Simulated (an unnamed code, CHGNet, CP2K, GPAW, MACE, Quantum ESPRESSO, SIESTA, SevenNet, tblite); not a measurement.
# Running glassy ZnIn2Ga2O7 (96 atoms) with GPAW, part 2 of 2

Wanted: GPAW inputs and outputs for glassy ZnIn2Ga2O7 (96 atoms), checked against a plane-wave reference.

Program: GPAW 26.7.0; the method stands at each step. Banners, paths, timers and routine set-up lines are dropped from the logs unmarked, and long logs keep their key lines alone; longer cuts are marked.

So far. Step 3 (PBE, plane waves 500 eV): The run ends at a pressure of -9.82 GPa, with forces up to 4.2 eV/Å. Step 4 (PBE, LCAO dzp, h 0.18 Å, other mixer settings): Against the first run (29 %), the force difference from the reference is 29 %: another solver or mixer reaches the same state.

**5. PBE, LCAO szp(dzp), h 0.18 Å**

Method: Kohn-Sham DFT, PBE, PAW, atomic orbitals (szp(dzp)).

Input file run.py:

```python
import numpy as np
from ase.io import read
from gpaw import GPAW, FermiDirac

atoms = read("structure.xyz")
atoms.calc = GPAW(
    mode="lcao",
    basis="szp(dzp)",
    h=0.18,
    xc="PBE",
    kpts={"size": (1, 1, 1), "gamma": True},
    occupations=FermiDirac(0.05),
    maxiter=200,
    symmetry={"point_group": False},
    txt="gpaw.txt",
)
energy = atoms.get_potential_energy(force_consistent=True)
forces = atoms.get_forces()
print(f"energy {energy:.6f} eV")
print("forces (eV/A)")
for i, (a, f) in enumerate(zip(atoms, forces)):
    print(f"{i:4d} {a.symbol:2s} {f[0]:10.5f} {f[1]:10.5f} {f[2]:10.5f}")
print(f"Fermi level {atoms.calc.get_fermi_level():.4f} eV")
for k in range(len(atoms.calc.get_ibz_k_points())):
    for s in range(atoms.calc.get_number_of_spins()):
        e = atoms.calc.get_eigenvalues(kpt=k, spin=s)
        n = np.searchsorted(e, atoms.calc.get_fermi_level())
        print(f"k {k} spin {s} levels about the Fermi level:", np.round(e[max(n - 6, 0):n], 4).tolist(), "|", np.round(e[n:n + 6], 4).tolist())
```

Input file structure.xyz:

```xyz
96
Lattice="10.65570 0.00000 0.00000 0.00000 10.65570 0.00000 0.00000 0.00000 10.65570" Properties=species:S:1:pos:R:3 pbc="T T T"
[... 96 atom lines left out: the same atoms as in the first run ...]
```

Launch:

```console
$ OMP_NUM_THREADS=1 python run.py > output.txt
```

Log:

```text
energy -459.273109 eV
forces (eV/A)
   0 Ga    0.59481   -0.73717    1.94853
   1 Ga    0.05776    1.22051   -1.70961
   2 Ga   -0.04999   -0.94923    0.99592
   3 Ga   -0.12980   -0.96133   -0.63535
   4 Ga    0.61446    0.24658   -0.62200
   5 Ga    1.15555    2.18239    0.98114
   6 Ga    0.72286   -1.51531    0.72023
   7 Ga    2.13434    0.32184   -2.70424
   8 Ga    0.92619   -0.69122   -0.70089
   9 Ga   -2.37068    1.27402    2.47513
  10 Ga    0.06530   -1.15151   -0.34980
  11 Ga   -0.60144    0.43970   -0.24915
  12 Ga    0.89454   -2.55894    0.45781
  13 Ga    2.48708   -1.22732    1.49610
  14 Ga   -0.80705    0.96753   -0.89297
  15 Ga   -0.89659    1.19377   -2.05748
  16 In   -1.75880   -1.85888    0.20667
  17 In   -2.27553   -2.35185    3.40714
  18 In    0.52468    0.54305   -1.05965
  19 In    0.63095   -0.45849    0.45608
  20 In   -0.13237    1.23351   -1.21572
  21 In    0.71086   -2.13652    1.66514
  22 In    1.10128    3.22682   -1.84094
  23 In   -2.72427   -0.85040    0.74090
[...]
88 Zn   -1.40919   -0.22299    0.46508
  89 Zn    0.35460    0.99027   -0.64503
  90 Zn    0.57431    1.69833    0.54472
  91 Zn   -1.13068    0.52296    1.04863
  92 Zn   -0.25844   -1.20634    0.60663
  93 Zn   -0.48637   -0.24713   -0.05509
  94 Zn    1.52741    0.51278   -1.86697
  95 Zn   -0.54128    0.17448   -0.03079
Fermi level 5.4782 eV
k 0 spin 0 levels about the Fermi level: [4.9307, 5.0057, 5.0612, 5.0729, 5.1483, 5.3143] | [5.6394, 7.9119, 8.1122, 8.2981, 8.3206, 8.4583]
```

gpaw.txt:

```text
Input parameters:
  mode=LCAO(),
  basis={'default': 'szp(dzp)'},
  h=0.18,
  kpts=MonkhorstPack(size=(1, 1, 1), gamma=True),
  maxiter=200,
  occupations=Occupations(name='fermi-dirac', width=0.05, fixmagmom=False),
  symmetry=Symmetry(point_group=False),
  xc=XC(name='PBE')
Unit cell  # Å
| periodic |         x |         y |         z |   lengths |    angles |
[... lines left out ...]
  Fermi-Dirac:
[... lines left out ...]
convergence criteria:
- Maximum [total energy] change in last 3 cyles: 0.0005 eV / valence electron
[... lines left out ...]
Converged in 11 steps
[... lines left out ...]
  Free energy:    -459.273109
  Extrapolated:   -459.256364
dipole moment: (-69.626310, -2.285620, -27.237773)  # |e|*Ang
Fermi level: 5.478
Eigenvalues  # (at kpt = [0.000, 0.000, 0.000])
| band index |      eig [eV] | occ [0-2] |
|------------|---------------|-----------|
|          0 |       -14.053 |     2.000 |
|        ... |               |           |
|        336 |         4.767 |     2.000 |
|        337 |         4.785 |     2.000 |
[...]
|        351 |         8.886 |     0.000 |
|        ... |               |           |
|        416 |        14.011 |     0.000 |
Gap: 0.325 eV
Transition (v -> c):
  (s=0, k=0, n=343, [0.00, 0.00, 0.00]) -> (s=0, k=0, n=344, [0.00, 0.00, 0.00])
No difference between direct/indirect transitions
```

Against the reference:

| Quantity | Value |
| --- | --- |
| r.m.s. force component | 1.151 eV/Å |
| r.m.s. difference of force components | 361.1 meV/Å |
| longest difference of force vectors | 1529 meV/Å |
| force difference over r.m.s. force | 34.37 % |
| slope of forces against the reference's | 1.04 |
| correlation of force components | 0.9502 |
| gap (highest filled to lowest empty level) | 0.3251 eV |
| gap difference | -0.187 eV |

This is a coarse setting, run to see what it loses.

Against the first run (29 %), the force difference from the reference is 34 %, with 968 basis functions against 1472: the smaller basis costs accuracy.

**6. All runs compared**

Differences are against the plane-wave reference, forces as r.m.s. over components; share is that over the reference's r.m.s. force, slope the least-squares factor from reference forces to these. Total energies of different programs have different zeros and aren't compared.

```csv
run,"Δ force, r.m.s. (meV/Å)",share (%),slope,Δ pressure (GPa),Δ gap (eV),cores
reference,-,-,-,-,-,4
"GPAW PBE, LCAO dzp, h 0.18 Å",307,29.2,1.043,-,-0.0709,2
"GPAW PBE, plane waves 500 eV",206,19.6,0.972,-14.7,-0.0304,2
"GPAW PBE, LCAO dzp, h 0.18 Å, other mixer settings",307,29.2,1.042,-,-0.0858,2
"GPAW PBE, LCAO szp(dzp), h 0.18 Å (coarse)",361,34.4,1.040,-,-0.187,1
```

Rows marked coarse were listed beforehand as settings not expected to be converged; some can still land near the reference.

Within one program, basis, potentials and functional, energies share a zero. Each run against its twin at the usual cutoff or grid and solver:

```csv
run,twin,Δ energy (meV/atom),"Δ force, r.m.s. (meV/Å)"
"GPAW PBE, LCAO dzp, h 0.18 Å, other mixer settings","LCAO dzp, h 0.18 Å",0.0031,5.56
```

**7. Summary of results**

```yaml
nearest_in_forces: GPAW PBE, plane waves 500 eV, 20 %
```

What this shows: PBE on plane waves or a grid with other potentials, cutoffs or grids, coarse settings apart, differs from the reference by 20 % (GPAW PBE, plane waves 500 eV) of the r.m.s. force; potentials, valence shells or grid differ, and the table alone doesn't part them. The PBE runs in local orbitals, coarse settings apart, differ by 29 % in each run; basis, grid and potentials can all enter. Runs with settings chosen to be coarse differ by 34 % (GPAW PBE, LCAO szp(dzp), h 0.18 Å), their programs' other errors included. At the same functional, gaps differ from the reference's 0.512 eV by between -0.19 and -0.03 eV. In pressure, GPAW PBE, plane waves 500 eV misses by -14.7 GPa, at the same functional. The potentials hold different valence shells: 912 electrons in the reference, 688 in GPAW; this bears on differences. GPAW's setups keep the filled d shell of Ga in the core. The reference's pressure holds the uncorrected Pulay stress of its 60 Ry basis, so small pressure differences, and their order, may be the reference's own error. GPAW's Ga setup keeps the 3d shell in the core. The quench rate of 100 K/ps is many orders above laboratory rates, so the cell is likely richer in defects and strain than a real sample. The network of bonds at the start is that of the classical potential that made the cell, and needn't be the one that DFT or experiment would give. The reference's stress is far from hydrostatic: its diagonal is 6.7, 3.2, 4.8 GPa, compression counted positive. The electronic-structure runs sample only Γ, in a cell whose shortest periodic width is 11 Å.

[Also dropped from logs without a mark: logging warnings of Python, and SIESTA's first energy breakdown and zero terms.]

[Logs are printed without paths, hosts, clocks, repeated set-up lines and the standing remarks that a program may print on its own settings, such as how far it seeks lower states.]

[Hosts, paths, dates, database ids (printed as entryN), source tags and the programs' standing remarks are cut or masked in the printed files.]

[This study's Quantum ESPRESSO runs used version 7.5.]
